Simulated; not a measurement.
## Band gap of MoTe2/MoTe2/MoTe2 (multilayer of trigonal-prismatic sheets) from density functionals to GW

Aim: the gap of MoTe2/MoTe2/MoTe2 (multilayer of trigonal-prismatic sheets) at several levels of theory on one structure, with the time that each takes.

Calculated with an electronic-structure code; density functionals, hybrids and G0W0, plane waves, PAW.

### Step 1. The structure

The cell holds 9 atoms: 3 Mo and 6 Te. Cell: a = 3.437 Å, b = 3.437 Å, c = 57.100 Å, α = 90.0°, β = 90.0°, γ = 120.0°. Regions: layer 1 (MoTe2), 3 atoms (1 Mo and 2 Te); layer 2 (MoTe2), 3 atoms (1 Mo and 2 Te); layer 3 (MoTe2), 3 atoms (1 Mo and 2 Te). Vacuum lies along c.

The structure was relaxed with PBEsol-D3(BJ). At the settings of the band run the largest force is still 0.12 eV/Å. The runs that relaxed it are not among those shown. Spin-orbit coupling is left out unless a step names it. The default PAW set here is soft_2. Its files were made with PBE. The Coulomb interaction is cut off across the vacuum.

### Step 2. PBEsol on the 6×6×1 mesh

Levels along a band path, at the cheap level, show where the edges lie and whether the meshes to come will hold them.

This step: DFT, PBEsol, plane waves, PAW.

Contents of input.yaml:

```yaml
crystal:
  lattice:
    - [3.4374752561, 0.0, 0.0]
    - [-1.7187376281, 2.9769408967, 0.0]
    - [0.0, 0.0, 57.1]
  atoms:
    - { symbol: Mo, position: [0.3333333333, 0.6666666667, 0.3832689215] }
    - { symbol: Te, position: [0.6666666667, 0.3333333333, 0.4151172609] }
    - { symbol: Te, position: [0.6666666667, 0.3333333333, 0.3514869181] }
    - { symbol: Mo, position: [0.6666666667, 0.3333333333, 0.5] }
    - { symbol: Te, position: [0.3333333333, 0.6666666667, 0.5317733712] }
    - { symbol: Te, position: [0.3333333333, 0.6666666667, 0.4682266288] }
    - { symbol: Mo, position: [0.3333333333, 0.6666666667, 0.6167310785] }
    - { symbol: Te, position: [0.6666666667, 0.3333333333, 0.6485130819] }
    - { symbol: Te, position: [0.6666666667, 0.3333333333, 0.5848827391] }
  periodic: [true, true, false]
kpoints:
  mp_grid: { grid: [6, 6, 1] }
  band_path:
    path:
      - [0, 0, 0]
      - [0.5, 0, 0]
      - [0.3333333333333, 0.3333333333333, 0]
      - [0, 0, 0]
    npoints: 10
hamiltonian:
  xc: pbesol
scf:
  occupations: { method: fermi_dirac, width: 0.02 }
  n_extra_bands: 7
output:
  eigenvalues: true
  forces: true
  stress: true
  write_density: true
  write_potential: true
  elf: true
  volumetric_format: npy
```

The run is started by

```sh
> dft run input.yaml --threads 3 --pin off --max-ram 92160MiB --backend cuda --events-out ev --progress --plain --runs-dir out --devices 1 --max-vram 13GiB
```

Numbers of over 12 decimals in the logs are rounded to 6 here.

The program printed:

```text
scf.n_extra_bands = 7 over 69 filled bands (N_el = 138.0): the run solves 76 bands
GPUs: using 1 of 1 available (devices: 1).
Engine: dft, x86_64-unknown-linux-gnu
Pseudopotentials: kind: paw
Pseudopotential: Mo, paw, valence charge 14, recommended cutoff 420 eV (normal), Mo.paw
Pseudopotential: Te, paw, valence charge 16, recommended cutoff 420 eV (normal), Te.paw
Functional definition: PBEsol
  exchange = pbesol_x
  correlation = pbesol_c
device memory: the entry about to start is reckoned to put 6.7 GiB on a device that reports 39.3 GiB free (of which the cap on the GPU budget leaves the run 13.0 GiB)
GPU FFT provider: cuFFT
GPU libraries: cuBLAS 13.8.2, cuFFT 12.4.0, cuSOLVER 12.3.4
Crystal: 9 atoms, lattice volume = 584.313 Å³
Basis set: ecut = 420 eV, 11351 PW (Γ), exchange–correlation on 48×48×768 points (8 copies of the dense FFT grid, shifted against one another)
Bands: 76, of which v1, the nominal top of the filled ones, is band 69 counted from 1 (68 counted from 0)
Symmetry: 12 space group operations
Space group: P-6m2 (ITA 187), of the structure as read, at distance tolerance 8.4e-5 Å
k-points: 7 of 36 (time reversal used)
Non-local potential: Mo, projectors of the file, l = 0: 3, l = 1: 2, l = 2: 2, l = 3: 1
Non-local potential: Te, projectors of the file, l = 0: 2, l = 1: 2, l = 2: 2, l = 3: 2
PAW form: soft (Blöchl's): semilocal exchange-correlation on the pseudo side does not see the compensation charge
PAW frozen core: Mo, regenerated for the run's functional, and the local potential with it (the file was generated under x = pbe(κ = 0.804, μ = 0.219515), c = pbe(β = 0.066725))
PAW frozen core: Te, regenerated for the run's functional, and the local potential with it (the file was generated under x = pbe(κ = 0.804, μ = 0.219515), c = pbe(β = 0.066725))
PAW one-centre angular grid: Mo, 590 points (default); XC on 64 Gauss nodes
PAW one-centre angular grid: Te, 590 points (default); XC on 64 Gauss nodes
Initial density: superposition of atomic densities (neutral atoms: chi_scale 0, normalization atom), corrected by the library's trained network
Initial wavefunctions: pseudopotential atomic-orbital guess
GPU buffer pool allocated for 221184 grid points (all kernels)
GPU transforms: local potential and band sums: pruned to the plane-wave sphere, on 24×24×384
Functional: x = pbesol(κ = 0.804, μ = 0.123457), c = pbesol(β = 0.046)
SCF iter   1: F=—  HF=-56103.866554 eV  |F-HF|=—  |Δ(HF+E_count)|=         —  Δρ=3.73e-3  dr2=1.71e-1  ethr=1.77e-3  ⟨swp⟩=11.7  Hψ=3114  notcnv=0
preconditioner: auto → Resta (q_TF=auto, 2.145 Å⁻¹)  ε∞=4.1  [insulator: Δε(μ)=0.624 eV  Ē_g=6.460 eV  σ=0.020 eV  W_gap=1.00  n_scr=80 (ndim 8)  ℏωp=11.3 eV  f_vac=0.636  D(μ)=0.00/eV (n_scr^D=0)  ε∞_Penn≈4.1  vacuum switching on, ρ_ref=3.0e-3 e/Å³]
SCF iter   2: F=—  HF=-56103.864047 eV  |F-HF|=—  |Δ(HF+E_count)|=   2.51e-3  Δρ=2.36e-3  dr2=2.07e-1  ethr=1.24e-4  ⟨swp⟩=4.6  Hψ=1146  notcnv=0  defer=14
SCF iter   3: F=—  HF=-56103.853032 eV  |F-HF|=—  |Δ(HF+E_count)|=   1.10e-2  Δρ=1.31e-3  dr2=1.26e-2  ethr=1.24e-4  ⟨swp⟩=4.6  Hψ=901  notcnv=0  defer=13
SCF iter   4: F=—  HF=-56103.855068 eV  |F-HF|=—  |Δ(HF+E_count)|=   2.04e-3  Δρ=8.40e-4  dr2=1.34e-2  ethr=9.12e-6  ⟨swp⟩=3.6  Hψ=938  notcnv=0  defer=11
SCF iter   5: F=—  HF=-56103.854359 eV  |F-HF|=—  |Δ(HF+E_count)|=   7.09e-4  Δρ=1.45e-4  dr2=1.58e-4  ethr=9.12e-6  ⟨swp⟩=3.1  Hψ=804  notcnv=0  defer=11
SCF iter   6: F=—  HF=-56103.853757 eV  |F-HF|=—  |Δ(HF+E_count)|=   6.02e-4  Δρ=4.47e-5  dr2=7.22e-5  ethr=1.15e-7  ⟨swp⟩=4.1  Hψ=1145  notcnv=0  defer=11
SCF iter   7: F=—  HF=-56103.854911 eV  |F-HF|=—  |Δ(HF+E_count)|=   1.15e-3  Δρ=4.63e-5  dr2=4.13e-5  ethr=5.23e-8  ⟨swp⟩=2.9  Hψ=745  notcnv=0  defer=11
SCF iter   8: F=—  HF=-56103.854908 eV  |F-HF|=—  |Δ(HF+E_count)|=   2.84e-6  Δρ=1.38e-5  dr2=2.28e-6  ethr=2.99e-8  ⟨swp⟩=2.7  Hψ=709  notcnv=0  defer=11
SCF iter   9: F=—  HF=-56103.854909 eV  |F-HF|=—  |Δ(HF+E_count)|=   1.18e-6  Δρ=5.34e-6  dr2=3.27e-7  ethr=1.65e-9  ⟨swp⟩=3.0  Hψ=1091  notcnv=0  defer=11
SCF iter  10: F=-56103.854910 eV  HF=-56103.854910 eV  |F-HF|=2.31e-8  |Δ(HF+E_count)|=   1.21e-7  Δρ=1.45e-6  dr2=3.05e-8  ethr=7.25e-11  ⟨swp⟩=25.6  Hψ=6125  notcnv=0
SCF 1 converged in 10 iterations: F = -56103.854910 eV  dr2 = 3.05e-8
[...]
device memory: the entry about to start is reckoned to put 4.8 GiB on a device that reports 40.4 GiB free (of which the cap on the GPU budget leaves the run 13.0 GiB)
NSCF: frozen V_eff on 31 k-points
WARN: The output density's exchange-correlation potential varies sharply where the density is thin. Do not read a vacuum level from v_tot or v_xc, or from such a field of the output density. On a cell that repeats whose density bears no net charge and no dipole along the vacuum's axis use v_es (v_loc + v_h of the components); under efield.dipole_correction with no amplitude use v_es + v_field, which holds any externa [...]
SCF converged after 10 iterations
Free energy (F): -56103.854910 eV
Harris-Foulkes:  -56103.854910 eV  (|F-HF|=2.31e-8)
Internal energy: -56103.854910 eV  (E = F + TS)
E sigma→0 (E₀):  -56103.854910 eV
Fermi energy:    -4.254376 eV
--- Per-component energies (eV) ---
  E_band       = -4089.592300
  E_kinetic    = 2424.916647
  E_local      = -1312230.116423  (includes V_loc(G=0)·N_el)
  E_nonlocal   = -1408.321592
  E_hartree    = 655582.882080
  E_xc         = -1294.709509
  E_vxc        = -1320.123049  (∫ρ·V_xc dr)
  E_paw        = -36943.348010  (= ΣΔE_a)
  E_vpaw       = -2721.598524  (= ΣTr[D̂ρ^β])
  E_aug_tail   = -0.000976  (compensation charges beyond the density's cutoff)
  E_ewald      = 637761.966084
  E_core_change = 2.876789  (= ΣΔE_core)
  E_smearing   = -0.000000  (= −TS)
  E_closure    = 0.000000  (closes the sum)
  Σ components = -56103.854910   (vs F -56103.854910, Δ=0.00e0)
--- Forces (eV/Å), atoms counted from 1 ---
  atom   1  Mo     0.00000000    -0.00000000    -0.08983025
  atom   2  Te    -0.00000000     0.00000000    -0.04542590
  atom   3  Te     0.00000000     0.00000000    -0.11925093
  atom   4  Mo     0.00000000     0.00000000     0.00000000
  atom   5  Te     0.00000000    -0.00000000    -0.00873451
  atom   6  Te     0.00000000    -0.00000000     0.00873451
  atom   7  Mo     0.00000000    -0.00000000     0.08983025
  atom   8  Te     0.00000000     0.00000000     0.11925093
  atom   9  Te    -0.00000000     0.00000000     0.04542590
  max |Σ_I F_I| component: 3.24e-17 eV/Å
--- 2D stress c σ (N/m, compression-positive) ---
        7.268877       0.000000       0.000000
        0.000000       7.268877       0.000000
        0.000000       0.000000       0.000000
  P = ½ c Tr σ = 7.2689 N/m
--- Band table (eV; the first three rows and the last of 7) ---
  k-point 0: bands = [... 65 lower, -5.6292, -5.6292, -4.5810, -4.5786, -1.6277 (-1.6277°), -1.6277 (-1.6277°), -1.5624, -1.5624, ... 3 higher]
  k-point 1: bands = [... 65 lower, -5.6734, -5.6705, -5.1186, -4.9525, -2.7746, -2.6994, -2.5626, -2.4590, ... 3 higher]
  k-point 2: bands = [... 65 lower, -5.8669, -5.4908, -5.3667, -5.2872, -3.5182, -3.3235, -3.1230, -3.0439, ... 3 higher]
  k-point 6: bands = [... 65 lower, -6.6085, -5.0937, -4.9474, -4.7794, -3.6869, -3.5529, -3.5521, -3.5396, ... 3 higher]
  ° read free of the cell's end (the report's vacuum.weakly_bound_levels)
```

Wall time 8.1 s (1 × NVIDIA H100 80GB HBM3 (shared by 6 runs) with 3 threads of AMD EPYC 7R13 (Zen 3), shared host); peak memory 1.2 GiB; 9.9 s of CPU time.

This step gave:

| Property | Result |
| --- | --- |
| filled bands | 69 |
| gap | 0.5305 eV |
| valence top at | k = (0.033, 0.033, 0.000) |
| conduction bottom at | k = (0.200, 0.200, 0.000) |
| least direct gap | 1.092 eV |
| cell height | 57.10 Å |
| thickness between outer atoms | 16.96 Å |
| ionisation potential (top face) | 4.555 eV |
| electron affinity (top face) | 4.024 eV |

The gap is indirect, with the least direct gap 0.56 eV higher.

### Step 3. PBEsol+SOC on the 6×6×1 mesh

Spin-orbit coupling can split or shift the edges; a non-collinear run measures by how much.

This step: DFT, PBEsol with spin-orbit coupling, plane waves, PAW.

input.yaml, the sections that differ from step 2:

```yaml
kpoints:
  mp_grid: { grid: [6, 6, 1] }
  band_path:
    path:
      - [0.0, 0.0, 0.0]
      - [0.5, 0.0, 0.0]
      - [0.3333333333, 0.3333333333, 0.0]
      - [0.0333333333, 0.0333333333, 0.0]
      - [0.2, 0.2, 0.0]
    npoints: 1
scf:
  occupations: { method: fermi_dirac, width: 0.02 }
  n_extra_bands: 14
magnetization:
  noncollinear: true
  spin_orbit: true
output:
  eigenvalues: true
  forces: true
  stress: true
# crystal, hamiltonian: as in step 2
```

The program printed:

```text
[...]
GPUs: using 1 of 1 available (devices: 1).
[...]
non-collinear run that drives no moment, with spin-orbit: no starting moment large enough to seed its density (crystal.atoms[].spin), no starting occupations that ask for one, no magnetisation constraint and no magnetic field, so the semilocal B_xc is pinned to zero
[...]
GPU FFT provider: cuFFT
GPU libraries: cuBLAS 13.8.2, cuFFT 12.4.0, cuSOLVER 12.3.4
Crystal: 9 atoms, lattice volume = 584.313 Å³
Basis set: ecut = 420 eV, 11351 PW (Γ), exchange–correlation on 48×48×768 points (8 copies of the dense FFT grid, shifted against one another)
Bands: 152, of which v1, the nominal top of the filled ones, is band 138 counted from 1 (137 counted from 0)
Symmetry: 12 space group operations + 12 with time reversal
[...]
k-points: 7 of 36 (time reversal used)
[...]
atom   7  Mo     0.00000000    -0.00000000     0.09021396
  atom   8  Te    -0.00000000     0.00000000     0.13131094
  atom   9  Te    -0.00000000     0.00000000     0.03391218
  max |Σ_I F_I| component: 2.78e-17 eV/Å
--- 2D stress c σ (N/m, compression-positive) ---
        7.403033       0.000000       0.000000
       -0.000000       7.403033       0.000000
        0.000000       0.000000       0.000000
  P = ½ c Tr σ = 7.4030 N/m
--- Band table (eV; the first three rows and the last of 7) ---
  k-point 0: bands = [... 134 lower, -4.5866, -4.5866, -4.5505, -4.5505, -1.9608 (-1.9608°), -1.9608 (-1.9608°), -1.8910 (-1.8910°), -1.8910 (-1.8910°), ... 10 higher]
  k-point 1: bands = [... 134 lower, -5.0794, -5.0794, -4.9390, -4.9390, -2.7972, -2.7972, -2.7235, -2.7235, ... 10 higher]
  k-point 2: bands = [... 134 lower, -5.3260, -5.3260, -5.2502, -5.2502, -3.4935, -3.4935, -3.3054, -3.3054, ... 10 higher]
  k-point 6: bands = [... 134 lower, -5.0261, -4.8283, -4.7486, -4.7074, -3.6903, -3.6786, -3.5586, -3.5582, ... 10 higher]
  ° read free of the cell's end (the report's vacuum.weakly_bound_levels)
[key lines of the parts left out:]
SCF converged after 13 iterations
Magnetization: |M| = 0.0000 μB,  M = (+0.0000, +0.0000, +0.0000) μB
Free energy (F): -56123.186958 eV
Fermi energy:    -4.232501 eV
```

The job ended after 13 s (1 × NVIDIA H100 80GB HBM3 (shared by 6 runs) with 3 threads; peak memory 1.4 GiB; 14 s of CPU time).

This step gave:

| Item | Value |
| --- | --- |
| gap | 0.5466 eV |
| valence top at | Γ |
| conduction bottom at | k = (0.200, 0.200, 0.000) |
| least direct gap | 1.017 eV |
| cell height | 57.10 Å |
| thickness between outer atoms | 16.96 Å |
| ionisation potential (top face) | 4.550 eV |
| electron affinity (top face) | 4.004 eV |

The gap stands +0.02 eV against PBEsol.

### Step 4. HSE06 on the 6×6×1 mesh

HSE06 mixes in a quarter of exact exchange at short range. Exchange couples all pairs of k points, which makes a full band path dear, so levels are read on the mesh and at chosen points.

This step: DFT, HSE06, plane waves, PAW.

input.yaml: that of step 3 with these lines changed.

```diff
@@ -27,12 +27,7 @@
 hamiltonian:
-  xc: pbesol
+  xc: hse06
 scf:
-  occupations: { method: fermi_dirac, width: 0.02 }
-  n_extra_bands: 14
-magnetization:
-  noncollinear: true
-  spin_orbit: true
+  occupations: { method: fixed }
+  n_extra_bands: 7
 output:
   eigenvalues: true
-  forces: true
-  stress: true
```

The program printed:

```text
[...]
GPUs: using 1 of 1 available (devices: 1).
[...]
davidson cushion auto → on  (no smearing: the cushion is to keep the highest requested band from converging to the state above it; pin scf.eigensolver.cushion to override)
[...]
GPU FFT provider: cuFFT
GPU libraries: cuBLAS 13.8.2, cuFFT 12.4.0, cuSOLVER 12.3.4
Crystal: 9 atoms, lattice volume = 584.313 Å³
Basis set: ecut = 420 eV, 11351 PW (Γ)
[...]
k-point 0: bands = [... 65 lower, -6.0079, -6.0079, -4.8557, -4.8039, -1.2871, -1.2871, -1.2163, -1.2163, ... 3 higher]
  k-point 1: bands = [... 65 lower, -6.0696, -6.0612, -5.4193, -5.2717, -2.4821, -2.4045, -2.2629, -2.1262, ... 3 higher]
  k-point 2: bands = [... 65 lower, -6.2736, -5.8861, -5.7504, -5.6578, -3.2804, -3.0698, -2.9052, -2.7719, ... 3 higher]
  k-point 6: bands = [... 65 lower, -7.1610, -5.3554, -5.1946, -5.0157, -3.4982, -3.3355, -3.3288, -3.3153, ... 3 higher]
  the weakly bound empty levels are not read free of the cell's end (exact_exchange)
[key lines of the parts left out:]
Free energy (F): -56782.386569 eV
Fermi energy:    -4.803945 eV
```

Elapsed: 97 s, on 1 × NVIDIA H100 80GB HBM3 (shared by 6 runs) with 3 threads; peak memory 2.6 GiB.

This step gave:

* gap: 0.9315 eV
* valence top at: Γ
* conduction bottom at: k = (0.200, 0.200, 0.000)
* least direct gap: 1.517 eV
* ionisation potential (top face): 4.804 eV
* electron affinity (top face): 3.872 eV

The gap stands +0.40 eV against PBEsol.

### Step 5. G0W0@PBEsol, 9×9×1 mesh, 777 empty bands, screening to 70 eV

G0W0 replaces the xc potential by the self-energy, built once from these orbitals. Only a window of levels is corrected, while the sums run over the empty bands that the input names.

This step: G0W0 on PBEsol, plane waves, PAW.

input.yaml: that of step 4 with these lines changed.

```diff
@@ -17,17 +17,13 @@
 kpoints:
-  mp_grid: { grid: [6, 6, 1] }
-  band_path:
-    path:
-      - [0.0, 0.0, 0.0]
-      - [0.5, 0.0, 0.0]
-      - [0.3333333333, 0.3333333333, 0.0]
-      - [0.0333333333, 0.0333333333, 0.0]
-      - [0.2, 0.2, 0.0]
-    npoints: 1
+  mp_grid: { grid: [9, 9, 1] }
 hamiltonian:
-  xc: hse06
+  xc: pbesol
 scf:
   occupations: { method: fixed }
-  n_extra_bands: 7
-output:
-  eigenvalues: true
+  convergence: { dr2_threshold: 1.0e-10 }
+gw:
+  n_empty_bands: 777
+  ecut_chi: 70.0
+  qp_bands: [v3, c3]
+  qp_kpoints: band_edges
+  screening: { model: contour_deformation }
```

The program printed:

```text
GPUs: using 1 of 1 available (devices: 1).
[...]
GPU FFT provider: cuFFT
GPU libraries: cuBLAS 13.8.2, cuFFT 12.4.0, cuSOLVER 12.3.4
Crystal: 9 atoms, lattice volume = 584.313 Å³
Basis set: ecut = 420 eV, 11351 PW (Γ)
Bands: 83, of which v1, the nominal top of the filled ones, is band 69 counted from 1 (68 counted from 0)
[... 1 set-up line as in the run before ...]
[...]
k-points: 12 of 81 (time reversal used)
[...]
9    72     -3.1699   -13.6838    -3.7209   -17.9556  0.7227    -2.6083    -2.6191  root *
[...]
11    69     -4.7826   -18.2280     0.2430   -18.2694  0.7177    -4.4995    -4.4982  root
    11    70     -3.6881   -12.8764    -3.4007   -16.7842  0.7434    -3.1750    -3.1810  root
    11    71     -3.5549   -15.4348    -3.8059   -19.8781  0.7148    -2.9049    -2.9177  root
    11    72     -3.5523   -15.3841    -3.8284   -19.8574  0.7085    -2.8936    -2.9074  root
[key lines of the parts left out:]
SCF converged after 15 iterations
Free energy (F): -56103.854202 eV
Fermi energy:    -4.579284 eV
```

Elapsed: 4.6 min, on 1 × NVIDIA H100 80GB HBM3 (shared by 6 runs) with 3 threads; peak memory 4.9 GiB; 8.1 min of CPU time.

This step gave:

| Quantity | Value |
| --- | --- |
| bands summed | 846 |
| plane waves in the screening matrix | 803 |
| G0W0 gap on the mesh | 0.9444 eV |
| k of the valence top | 0, 0, 0 |
| k of the conduction bottom | 0.2222, 0.2222, 0 |
| starting gap on the mesh | 0.6415 eV |
| least direct G0W0 gap on the computed points | 1.317 eV |

The gap on the mesh goes from 0.64 eV to 0.94 eV, a correction of +0.30 eV. Between the two edge states, bare exchange in place of the xc potential would open the gap by 3.98 eV, and correlation takes back 3.68 eV. The start differs from the 0.53 eV found before because this mesh misses an edge.

### Step 6. All levels together

Times are wall times on 1 × NVIDIA H100 80GB HBM3 (shared by 6 runs) with 3 threads of AMD EPYC 7R13 (Zen 3), shared host, good to a factor of about two. G0W0 rows are gaps on the mesh, lowered by the amount that the mesh misses the start's edges, a rough step that assumes the same correction there, and left as they are where G0W0 moved an edge. Each GW time includes its own self-consistent start, and the row with a band path holds that path's cost.

```csv
level,mesh,"empty bands, cutoff",gap (eV),least direct gap (eV),time
PBEsol,6×6×1,-,0.53,1.09,8.1 s
PBEsol+SOC,6×6×1,-,0.55,1.02,13 s
HSE06,6×6×1,-,0.93,1.52,97 s
G0W0@PBEsol,9×9×1,"777, 70 eV",0.83,-,4.6 min
```

### Step 7. Results

| Quantity | Value |
| --- | --- |
| PBEsol | 0.53 eV |
| PBEsol+SOC | 0.55 eV |
| HSE06 | 0.93 eV |
| G0W0@PBEsol | 0.83 eV (846 bands) |
| how G0W0 is read | gap on the mesh, lowered by the amount that the mesh misses the start's edges, a rough step that assumes the same correction there |
| known limits | not at the basis limit; coarse mesh for a sheet; no spin-orbit coupling |

In words: The lowest rung within 0.25 eV of G0W0@PBEsol is HSE06 (0.93 eV). Of the functionals, HSE06 lies nearest G0W0@PBEsol (+0.10 eV), at 0.35 times its time. Spin-orbit coupling changes the PBEsol gap by +0.02 eV; only rows marked SOC hold it. Bands and cutoff are finite, so the gap is not at the basis limit. The miss can reach some tenths of an eV and take either sign; the mesh is an error of its own. The mesh in the plane is coarse for a sheet; gap and any exciton binding can still move on denser ones.

[Paths, hosts, dates, memory and timing lines, banners, echoed tables and standing remarks are left out of the program output.]

[Logs are printed without paths, hosts, clocks, repeated set-up lines and the standing remarks that a program may print on its own settings, such as how far it seeks lower states.]

[Runs of the session that timed out or met a known fault of the program may be left out.]

[Cells called generated may have been cut or substituted from an entry of the Crystallography Open Database or the Materials Project.]

[Hosts, paths, dates, database ids (printed as entryN), source tags and the programs' standing remarks are cut or masked in the printed files.]
